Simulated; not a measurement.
# Bi2Te3 quintuple layer bilayer (AA) in a perpendicular field, part 2 of 3

Wanted: the out-of-plane response of the Bi2Te3 quintuple layer bilayer (AA). A positive field points along +c.

Plane-wave DFT, PBE-D3(BJ), built-in PAW (the session's first sound run).

So far. Step 2 (Relaxing the slab): The lattice constant a goes from 4.440 to 4.353 Å.

## 3. Atoms held, field 0

A sawtooth potential applies the field, turning back in the middle of the vacuum. With the dipole correction the typed value is the field outside the slab. The induced dipole is small, so the SCF threshold is tight.

The cell differs from the one that the last finished run ended in (c 59.200 → 36.107 Å).

input.yaml

```yaml
crystal:
  lattice:
    - [4.3527765807, 0.0, 0.0]
    - [-2.1763882904, 3.7696150959, 0.0]
    - [0.0, 0.0, 36.1070590519]
  atoms:
    - { symbol: Te, position: [0.3333333333, 0.6666666667, 0.2492587388] }
    - { symbol: Bi, position: [0.6666666667, 0.3333333333, 0.2974196011] }
    - { symbol: Te, position: [0.0, 0.0, 0.354099239] }
    - { symbol: Bi, position: [0.3333333333, 0.6666666667, 0.4105504585] }
    - { symbol: Te, position: [0.6666666667, 0.3333333333, 0.4589075207] }
    - { symbol: Te, position: [0.3333333333, 0.6666666667, 0.5410924793] }
    - { symbol: Bi, position: [0.6666666667, 0.3333333333, 0.5894495415] }
    - { symbol: Te, position: [0.0, 0.0, 0.645900761] }
    - { symbol: Bi, position: [0.3333333333, 0.6666666667, 0.7025803989] }
    - { symbol: Te, position: [0.6666666667, 0.3333333333, 0.7507412612] }
kpoints:
  mp_grid: { grid: [12, 12, 1] }
  band_path:
    path: [[0, 0, 0], [0.5, 0, 0], [0.33333333, 0.33333333, 0], [0, 0, 0]]
    npoints: 16
hamiltonian:
  xc: pbe
  dispersion: d3bj
scf:
  occupations: { method: fermi_dirac, width: 0.05 }
  convergence: { dr2_threshold: 1.0e-10 }
efield:
  axis: 3
  dipole_correction: true
  ramp_position: 0.97
  ramp_width: 0.06
  amplitude: 0
output:
  dos: { projected: true, e_range: [-6, 5] }
  bader: true
  write_potential: true
  write_density: true
  volumetric_format: npy
  elf: true
```

Run with:

```bash
$ dft run input.yaml --threads 8 --pin off --max-ram 12288MiB --backend cpu --events-out ev --progress --plain --runs-dir out
```

Numbers of over 12 decimals in the logs are rounded to 6 here.

Output:

```text
[...]
Crystal: 10 atoms, lattice volume = 592.455 Å³
Basis set: ecut = 420 eV, 11659 PW (Γ)
Bands: 94, of which v1, the nominal top of the filled ones, is band 78 counted from 1 (77 counted from 0)
Symmetry: 6 space group operations
k-points: 19 of 144 (time reversal used)
[...]
SCF iter   1: F=—  HF=-91472.169689 eV  |F-HF|=—  |Δ(HF+E_count)|=         —  Δρ=1.34e-3  dr2=2.04e-1  ethr=1.77e-3  p=0.000 e·Å  D=3.20e-13 V/Å  ΔV_dip=-0.00 eV  dr2_dipole=1.39e-7  V_vac-E_F(+/−)=4.47/4.47 eV  ⟨swp⟩=9.2  Hψ=8135  notcnv=0  defer=24
efield: sawtooth ramp at fractional position 0.9700 (set: `efield.ramp_position`, or a place that a band, a saddle search or an elastic batch's reference lends), width 0.0600; the density the first Hamiltonian is built on has a dipole p = 0.000 e·Å; the dipole correction subtracts the counter field D = 3.20e-13 V/Å, which shifts the + side's vacuum level by -0.00 eV against the − side's; the planar-averaged density in the ramp window peaks in size at 1.3e-6 e/Å³
[...]
SCF iter   2: F=—  HF=-91472.233651 eV  |F-HF|=—  |Δ(HF+E_count)|=   6.40e-2  Δρ=2.68e-3  dr2=1.68e0  ethr=1.31e-4  p=-0.000 e·Å  D=-5.13e-5 V/Å  ΔV_dip=0.00 eV  dr2_dipole=3.72e-6  V_vac-E_F(+/−)=4.97/4.97 eV  ⟨swp⟩=3.0  Hψ=2529  notcnv=0  defer=108
[...]
SCF iter  16: F=-91472.161761 eV  HF=-91472.161761 eV  |F-HF|=5.09e-10  |Δ(HF+E_count)|=  3.49e-10  Δρ=5.63e-8  dr2=3.23e-11  ethr=1.00e-12  p=-0.000 e·Å  D=-1.02e-7 V/Å  ΔV_dip=0.00 eV  dr2_dipole=1.11e-11  V_vac-E_F(+/−)=4.69/4.69 eV  ⟨swp⟩=11.9  Hψ=6004  notcnv=0
SCF 1 converged in 16 iterations: F = -91472.161761 eV  dr2 = 3.23e-11
[...]
NSCF: frozen V_eff on 49 k-points
efield: sawtooth ramp at fractional position 0.9700 (kept from the solve that this one continues, or follows in the run), width 0.0600; the density the first Hamiltonian is built on has a dipole p = -0.000 e·Å; the dipole correction subtracts the counter field D = -1.02e-7 V/Å, which shifts the + side's vacuum level by +0.00 eV against the − side's; the planar-averaged density in the ramp window peaks in size at 5.5e-7 e/Å³
[...]
SCF converged after 16 iterations
Free energy (F): -91472.161761 eV
[...]
Internal energy: -91472.161745 eV  (E = F + TS)
E sigma→0 (E₀):  -91472.161753 eV
Entropy (-TS):   -0.000016 eV (-0.002 meV/atom)
Fermi energy:    3.361608 eV
Dipole field:    D = 0.000003 V/Å  (p = 0.000008 e·Å, saw-weighted, corrected)
Work function:   Φ+ = 4.6869 eV   Φ− = 4.6870 eV
Levels:          The Fermi level and band energies are counted from a zero that moves with the ramp; work functions are not
[...]
--- Band table (eV; the first three rows and the last of 19) ---
  k-point 0: bands = [... 74 lower, 2.3215, 2.4105, 2.4105, 2.9619, 3.7063, 3.9218, 4.2421, 4.2421, ... 12 higher]
  k-point 1: bands = [... 74 lower, 2.4537, 2.5272, 2.6628, 2.8899, 3.8984, 4.1188, 4.3256, 4.3418, ... 12 higher]
  k-point 2: bands = [... 74 lower, 2.3821, 2.4704, 2.5770, 2.8215, 4.0897, 4.2839, 4.5460, 4.6341, ... 12 higher]
  k-point 18: bands = [... 74 lower, 1.9488, 1.9488, 2.4896, 2.4896, 4.2771, 4.8154, 5.0252, 5.0252, ... 12 higher]
--- Bader charges: 10 sites ---
  site symbol  charge [e]  shift [e]
     0     Te     -0.4159     0.0000
     1     Bi      0.7265     0.0000
     2     Te     -0.6191     0.0000
     3     Bi      0.7105     0.0000
     4     Te     -0.4020     0.0000
     5     Te     -0.4020     0.0000
     6     Bi      0.7105     0.0000
     7     Te     -0.6191     0.0000
     8     Bi      0.7265     0.0000
     9     Te     -0.4159     0.0000
  estimated error of the sums over rays = 2.9e-4 e
```

It took 57 s on 8 threads of Arm Neoverse V2, shared host; peak memory 3.7 GiB; 7.3 min of CPU time.

This step gave:

* dipole along the normal: 8.19e-6 e·Å
* gap along the path: 0.7057 eV
* smallest direct gap along the path: 0.7444 eV
* ionisation energy, upper face: 5.048 eV
* electron affinity, upper face: 4.342 eV
* gap, the smaller of path and mesh: 0.7057 eV

Running mean over a fixed 2.5 Å (it still follows the layers) of the planar mean; the ramp of the sawtooth is left out. Electron's electrostatic potential energy less the Fermi level against z:

z (Å), electron's electrostatic potential energy less the Fermi level (eV) and a bar from the least value:
```
        4       4.69 ##############################
        5       4.68 ##############################
        6       4.64 ##############################
        7       3.89 ############################
        8       2.15 #######################
        9      -0.96 ##############
       10      -5.08 ##
       11      -5.75 
       12      -2.78 #########
       13      -1.09 ##############
       14      -4.57 ####
       15      -5.87 
       16      -3.59 ######
       17       0.41 ##################
       18       1.07 ####################
       19       0.68 ###################
       20      -3.12 ########
       21      -5.82 
       22      -4.94 ###
       23      -1.31 #############
       24      -2.38 ##########
       25      -5.64 #
       26      -5.35 #
       27      -1.44 #############
       28       1.92 ######################
       29       3.67 ###########################
       30       4.62 ##############################
       31       4.68 ##############################
       32       4.69 ##############################
```

The density of states has structure finer than the step of the table below, so its rows give means over 0.25 eV, whole bins alone (the curve runs from -6 to 2.33 eV). Peaks (eV: height): -3.630: 17.0, -1.620: 20.7, -1.370: 21.8, -0.840: 17.5, 1.000: 18.2, 1.060: 20.5, 1.640: 18.1.

The density of states by energy, zero at the Fermi level of the run, which the smearing sets inside the gap; means over each step:

| energy (eV) | density of states (states/eV a cell) |
| --- | --- |
| -5.50 | 0 |
| -5.25 | 0.668 |
| -5.00 | 3.60 |
| -4.75 | 4.10 |
| -4.50 | 3.71 |
| -4.25 | 4.21 |
| -4.00 | 7.49 |
| -3.75 | 8.85 |
| -3.50 | 8.44 |
| -3.25 | 10.5 |
| -3.00 | 8.72 |
| -2.75 | 10.7 |
| -2.50 | 8.89 |
| -2.25 | 7.09 |
| -2.00 | 6.74 |
| -1.75 | 7.35 |
| -1.50 | 9.45 |
| -1.25 | 11.9 |
| -1.00 | 11.3 |
| -0.75 | 8.80 |
| -0.50 | 1.21 |
| -0.25 | 0 |
| 0.00 | 0 |
| 0.25 | 0.00525 |
| 0.50 | 0.365 |
| 0.75 | 2.77 |
| 1.00 | 11.7 |
| 1.25 | 9.40 |
| 1.50 | 10.9 |
| 1.75 | 9.73 |
| 2.00 | 6.67 |

Projected DOS per atom over height of the atomic layer and energy from the Fermi level. Layers: Te Bi Te Bi Te Te Bi Te Bi Te from below.

Ten even steps from '0' (0.00 states/eV) to '9' (2.08 states/eV), each cell a mean:
```
1212112121
4604444064
5707447075
3617337163
0101001010
0000000000
0000000000
0000110000
7181771817
7191771917
6161441616
4132442314
5323443235
6434664346
4444444444
3443443443
3343443433
1232112321
1122112211
0121111210
0000000000
0000000000
```
Columns: height of the atomic layer (Å) from 9 to 27.1 (not evenly spaced); rows upwards: energy from the Fermi level (eV) from -5.96 to 2.32.

The electronic bands at the labelled points (eV, zero at the Fermi level of the run, which the smearing sets inside the gap):

| point | band 75 | band 76 | band 77 | band 78 | band 79 | band 80 | band 81 | band 82 |
| --- | --- | --- | --- | --- | --- | --- | --- | --- |
| Γ | -1.04 | -0.95 | -0.95 | -0.40 | 0.34 | 0.56 | 0.88 | 0.88 |
| halfway | -1.11 | -0.95 | -0.87 | -0.72 | 0.70 | 1.04 | 1.33 | 1.53 |
| M | -1.35 | -1.29 | -1.21 | -1.15 | 0.74 | 0.84 | 1.36 | 1.40 |
| halfway | -1.52 | -1.22 | -1.09 | -0.87 | 1.07 | 1.18 | 1.42 | 1.60 |
| K | -1.41 | -1.41 | -0.87 | -0.87 | 0.92 | 1.45 | 1.66 | 1.66 |
| halfway | -1.07 | -1.01 | -0.81 | -0.77 | 0.99 | 1.19 | 1.38 | 1.55 |
| Γ | -1.04 | -0.95 | -0.95 | -0.40 | 0.34 | 0.56 | 0.88 | 0.88 |

Valence density in the ca plane at fractional y = 0.333, with atoms of Bi and Te within 0.2 Å of it. It is the smooth field of the valence electrons, not physical close to the nuclei.

Values in units of 1e0 e/Å³, 6 rows by 16 columns, each cell a mean:
```
0.0 0.0 0.0 0.0 0.0 0.0 0.0 0.1 0.6 0.7 0.1 0.1 0.1 0.2 0.6 0.5
0.0 0.0 0.0 0.0 0.0 0.0 0.0 0.1 3.2 4.0 0.2 0.0 0.0 0.2 6.2 4.2
0.0 0.0 0.0 0.0 0.0 0.0 0.0 0.1 2.5 3.1 0.2 0.0 0.0 0.2 4.2 2.9
0.0 0.0 0.0 0.0 0.0 0.0 0.1 0.1 0.3 0.3 0.1 0.1 0.1 0.2 0.3 0.3
0.0 0.0 0.0 0.0 0.0 0.0 0.1 0.2 0.1 0.1 0.2 0.2 0.2 0.2 0.1 0.0
0.0 0.0 0.0 0.0 0.0 0.0 0.1 0.2 0.1 0.1 0.2 0.2 0.2 0.2 0.1 0.1
```
Columns run along c (16.0 Å, from fractional 0.05 to 0.49 of the cell), rows up along a (4.4 Å). Atoms in or near the plane, at fractional coordinates: Bi at (0.30, 0.67), Te at (0.46, 0.67).

ELF in the ca plane at fractional y = 0.333, with atoms of Bi and Te within 0.2 Å of it. It is the smooth field of the valence electrons, not physical close to the nuclei.

Ten even steps from '0' (0.00) to '9' (0.69), each cell a mean:
```
00000000000000013466655455444565422235898898
00000000000000000122345556653222111147876679
00000000000000000001245422564210000258641148
00000000000000000001246322365200000257620038
00000000000000000001245422564210000258741158
00000000000000001223344566653222111147876689
00000000000000023567765455434566422235789998
00000000000000246899886432236898643444456652
00000000000001358999987421258999754444322110
00000000000001258999987421258999754444322110
00000000000000136899886433236888643344467763
```
Columns run along c (16.0 Å, from fractional 0.05 to 0.49 of the cell), rows up along a (4.4 Å). Atoms in or near the plane, at fractional coordinates: Bi at (0.30, 0.67), Te at (0.46, 0.67).

Electrostatic potential energy in the ca plane at fractional y = 0.333, with atoms of Bi and Te within 0.2 Å of it. With pseudopotentials it is smooth inside the atoms' cores, unlike the true potential.

Values in eV, 6 rows by 16 columns, each cell a mean:
```
  8   8   8   8   8   8   7   5  -8 -10   4   6   6   4  -6  -4
  8   8   8   8   8   8   7   3 -27 -29   1   7   7   1  -1  -3
  8   8   8   8   8   8   7   3 -24 -27   2   7   7   2  -4  -6
  8   8   8   8   8   8   7   4  -2  -3   4   5   5   3  -2   0
  8   8   8   8   8   8   5   2   5   5   3   2   2   0   5   7
  8   8   8   8   8   8   5   3   4   5   4   3   2   1   5   6
```
Columns run along c (16.0 Å, from fractional 0.05 to 0.49 of the cell; values clipped at the 3rd and 97th percentile), rows up along a (4.4 Å). Atoms in or near the plane, at fractional coordinates: Bi at (0.30, 0.67), Te at (0.46, 0.67).

The gap is 0.71 eV, with the valence edge 5.05 eV and the conduction edge 4.34 eV under the upper vacuum level. Spin-orbit coupling, left out in this run, matters for the bands of elements this heavy.

## 4. Atoms held, field 0.05 V/Å

Edit input.yaml of step 3 so:

```diff
@@ -32,6 +32,4 @@
   ramp_width: 0.06
-  amplitude: 0
+  amplitude: 0.05
 output:
-  dos: { projected: true, e_range: [-6, 5] }
-  bader: true
   write_potential: true
@@ -39,2 +37 @@
   volumetric_format: npy
-  elf: true
```

Output:

```text
[...]
Crystal: 10 atoms, lattice volume = 592.455 Å³
Basis set: ecut = 420 eV, 11659 PW (Γ)
Bands: 94, of which v1, the nominal top of the filled ones, is band 78 counted from 1 (77 counted from 0)
Symmetry: 6 space group operations
k-points: 19 of 144 (time reversal used)
[...]
k-point 0: bands = [... 74 lower, 2.3194, 2.4124, 2.4124, 2.9618, 3.7056, 3.9224, 4.2374, 4.2374, ... 12 higher]
  k-point 1: bands = [... 74 lower, 2.4553, 2.5259, 2.6641, 2.8899, 3.8975, 4.1194, 4.3243, 4.3386, ... 12 higher]
  k-point 2: bands = [... 74 lower, 2.3824, 2.4717, 2.5766, 2.8220, 4.0887, 4.2845, 4.5443, 4.6336, ... 12 higher]
  k-point 18: bands = [... 74 lower, 1.9470, 1.9499, 2.4885, 2.4912, 4.2766, 4.8156, 5.0241, 5.0254, ... 12 higher]
[key lines of the parts left out:]
SCF converged after 20 iterations
Free energy (F): -91472.164025 eV
Fermi energy:    3.361314 eV
Dipole field:    D = 0.027656 V/Å  (p = 0.090548 e·Å, saw-weighted, corrected)
```

The job ended after 55 s (8 threads; peak memory 3.4 GiB; 7.2 min of CPU time).

The dipole is 0.0905 e·Å, and the gap 0.705 eV.

## 5. Single point, field -0.05 V/Å

Edit input.yaml of step 4 so:

```diff
@@ -32,3 +32,3 @@
   ramp_width: 0.06
-  amplitude: 0.05
+  amplitude: -0.05
 output:
```

Output:

```text
[...]
Crystal: 10 atoms, lattice volume = 592.455 Å³
Basis set: ecut = 420 eV, 11659 PW (Γ)
Bands: 94, of which v1, the nominal top of the filled ones, is band 78 counted from 1 (77 counted from 0)
Symmetry: 6 space group operations
k-points: 19 of 144 (time reversal used)
[...]
k-point 0: bands = [... 74 lower, 2.3194, 2.4124, 2.4124, 2.9618, 3.7056, 3.9224, 4.2374, 4.2374, ... 12 higher]
  k-point 1: bands = [... 74 lower, 2.4553, 2.5259, 2.6641, 2.8899, 3.8975, 4.1194, 4.3243, 4.3386, ... 12 higher]
  k-point 2: bands = [... 74 lower, 2.3824, 2.4717, 2.5766, 2.8220, 4.0887, 4.2845, 4.5443, 4.6336, ... 12 higher]
  k-point 18: bands = [... 74 lower, 1.9470, 1.9499, 2.4885, 2.4912, 4.2766, 4.8156, 5.0241, 5.0254, ... 12 higher]
[key lines of the parts left out:]
SCF converged after 20 iterations
Free energy (F): -91472.164025 eV
Fermi energy:    3.361314 eV
Dipole field:    D = -0.027656 V/Å  (p = -0.090548 e·Å, saw-weighted, corrected)
```

Run time: 56 s. Hardware: 8 threads; peak memory 3.4 GiB; 7.3 min of CPU time.

The dipole is -0.0905 e·Å, and the gap 0.705 eV.

## 6. Single point, field 0.1 V/Å

Edit input.yaml of step 5 so:

```diff
@@ -32,3 +32,3 @@
   ramp_width: 0.06
-  amplitude: -0.05
+  amplitude: 0.1
 output:
```

Output:

```text
[...]
Crystal: 10 atoms, lattice volume = 592.455 Å³
Basis set: ecut = 420 eV, 11659 PW (Γ)
Bands: 94, of which v1, the nominal top of the filled ones, is band 78 counted from 1 (77 counted from 0)
Symmetry: 6 space group operations
k-points: 19 of 144 (time reversal used)
[...]
k-point 0: bands = [... 74 lower, 2.3137, 2.4177, 2.4177, 2.9615, 3.7033, 3.9242, 4.2269, 4.2269, ... 12 higher]
  k-point 1: bands = [... 74 lower, 2.4601, 2.5220, 2.6678, 2.8901, 3.8950, 4.1209, 4.3206, 4.3304, ... 12 higher]
  k-point 2: bands = [... 74 lower, 2.3831, 2.4755, 2.5757, 2.8235, 4.0858, 4.2862, 4.5395, 4.6323, ... 12 higher]
  k-point 18: bands = [... 74 lower, 1.9443, 1.9500, 2.4879, 2.4933, 4.2752, 4.8163, 5.0219, 5.0244, ... 12 higher]
[key lines of the parts left out:]
SCF converged after 20 iterations
Free energy (F): -91472.170816 eV
Fermi energy:    3.360438 eV
Dipole field:    D = 0.055314 V/Å  (p = 0.181103 e·Å, saw-weighted, corrected)
```

It took 54 s on 8 threads; peak memory 3.4 GiB.

The dipole is 0.181 e·Å, and the gap 0.703 eV.

## 7. Atoms held, field 0.2 V/Å

Edit input.yaml of step 6 so:

```diff
@@ -32,3 +32,3 @@
   ramp_width: 0.06
-  amplitude: 0.1
+  amplitude: 0.2
 output:
```

Output:

```text
[...]
Crystal: 10 atoms, lattice volume = 592.455 Å³
Basis set: ecut = 420 eV, 11659 PW (Γ)
Bands: 94, of which v1, the nominal top of the filled ones, is band 78 counted from 1 (77 counted from 0)
Symmetry: 6 space group operations
k-points: 19 of 144 (time reversal used)
[...]
k-point 0: bands = [... 74 lower, 2.2952, 2.4345, 2.4345, 2.9604, 3.6948, 3.9310, 4.2009, 4.2009, ... 12 higher]
  k-point 1: bands = [... 74 lower, 2.4757, 2.5084, 2.6810, 2.8905, 3.8855, 4.1266, 4.3070, 4.3075, ... 12 higher]
  k-point 2: bands = [... 74 lower, 2.3855, 2.4885, 2.5721, 2.8291, 4.0747, 4.2925, 4.5228, 4.6269, ... 12 higher]
  k-point 18: bands = [... 74 lower, 1.9367, 1.9479, 2.4882, 2.4987, 4.2698, 4.8190, 5.0145, 5.0193, ... 12 higher]
[key lines of the parts left out:]
SCF converged after 21 iterations
Free energy (F): -91472.197982 eV
Fermi energy:    3.357124 eV
Dipole field:    D = 0.110636 V/Å  (p = 0.362234 e·Å, saw-weighted, corrected)
```

Run time: 53 s. Hardware: 8 threads; peak memory 3.4 GiB; 7 min of CPU time.

The dipole is 0.362 e·Å, and the gap 0.695 eV.

## 8. Single point, field 0.3 V/Å

Edit input.yaml of step 7 so:

```diff
@@ -32,4 +32,6 @@
   ramp_width: 0.06
-  amplitude: 0.2
+  amplitude: 0.3
 output:
+  dos: { projected: true, e_range: [-6, 5] }
+  bader: true
   write_potential: true
@@ -37 +39,2 @@
   volumetric_format: npy
+  elf: true
```

Output:

```text
[...]
Crystal: 10 atoms, lattice volume = 592.455 Å³
Basis set: ecut = 420 eV, 11659 PW (Γ)
Bands: 94, of which v1, the nominal top of the filled ones, is band 78 counted from 1 (77 counted from 0)
Symmetry: 6 space group operations
k-points: 19 of 144 (time reversal used)
[...]
--- Bader charges: 10 sites ---
  site symbol  charge [e]  shift [e]
     0     Te     -0.4433     0.0000
     1     Bi      0.7305     0.0000
     2     Te     -0.6189     0.0000
     3     Bi      0.7052     0.0000
     4     Te     -0.3897     0.0000
     5     Te     -0.4139     0.0000
     6     Bi      0.7151     0.0000
     7     Te     -0.6188     0.0000
     8     Bi      0.7219     0.0000
     9     Te     -0.3882     0.0000
  estimated error of the sums over rays = 2.8e-4 e
[key lines of the parts left out:]
SCF converged after 21 iterations
Free energy (F): -91472.243265 eV
Fermi energy:    3.352177 eV
Dipole field:    D = 0.165976 V/Å  (p = 0.543423 e·Å, saw-weighted, corrected)
```

Wall time 62 s (8 threads); peak memory 3.7 GiB.

The dipole is 0.543 e·Å, and the gap 0.683 eV.

(Part 2 of 3 ends here.)

[Logs are printed without paths, hosts, clocks, repeated set-up lines and the standing remarks that a program may print on its own settings, such as how far it seeks lower states.]

[Hosts, paths, dates, database ids (printed as entryN), source tags and the programs' standing remarks are cut or masked in the printed files.]

[Maps of the electrostatic potential energy from the program leave out the sawtooth potential of an applied field or a dipole correction, so their vacuum need not be flat; planar profiles and work functions include it.]

[The density of states shown here was stored with 400 of the rows of the run's finer table, so its peaks can read low, often by over a quarter, or be missed, and its means over a window can be off by a tenth or more.]
